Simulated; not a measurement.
```
Zr(0001) + 1 layer Sc(0001) / 4.0 Å vacuum / Zr(0001): current against voltage
1.0
     3.23200    0.00000    0.00000
    -1.61600    2.79899    0.00000
     0.00000    0.00000   66.99008
Zr Sc
20 1
Direct
  0.33333 0.66667 0.10449
  0.66667 0.33333 0.14291
  0.33333 0.66667 0.18133
  0.66667 0.33333 0.21974
  0.33333 0.66667 0.25816
  0.66667 0.33333 0.29657
  0.33333 0.66667 0.33499
  0.66667 0.33333 0.37341
  0.33333 0.66667 0.41182
  0.66667 0.33333 0.45024
  0.33333 0.66667 0.54976
  0.66667 0.33333 0.58818
  0.33333 0.66667 0.62659
  0.66667 0.33333 0.66501
  0.33333 0.66667 0.70343
  0.66667 0.33333 0.74184
  0.33333 0.66667 0.78026
  0.66667 0.33333 0.81867
  0.33333 0.66667 0.85709
  0.66667 0.33333 0.89551
  0.33333 0.66667 0.49005
# method: plane-wave DFT, PBE, PAW files; density and current solved under bias between two reservoirs (Landauer), atoms on ideal sites; PAW set soft_1 (and 1 further level or step)
# program: unnamed code
# settings of one run: cutoff 420 eV, 7×7×1 k-mesh, Fermi-Dirac occupations, smearing width 0.1 eV, lead face Zr(0001), overlayer Sc(0001), overlayer layers 1, gap 4 A, plane to plane, PAW set soft 1
# cost: 1 run, 19 min in all on 4 threads of Arm Neoverse V1, shared host (the runs of this entry)
# notes: The program’s warnings: xc potential rough in thin density. The program’s estimate of what unresolved edges and levels may hide is 0.26 times the current at worst; it passes a fifth at 1 V, so those currents, and ratios taken from them, are uncertain by as much.
# conductance at 0 V: 8.7e13 S/m²
# current density at -1 V: -8.69e13 A/m²
# current density at -0.5 V: -2.36e13 A/m²
# current density at 0.5 V: 1.81e13 A/m²
# current density at 1 V: 6.16e13 A/m²
# voltage drop at 1 V: 0.818 V
```

[Logs are printed without paths, hosts, clocks, repeated set-up lines and the standing remarks that a program may print on its own settings, such as how far it seeks lower states.]

[Hosts, paths, dates, database ids (printed as entryN), source tags and the programs' standing remarks are cut or masked in the printed files.]
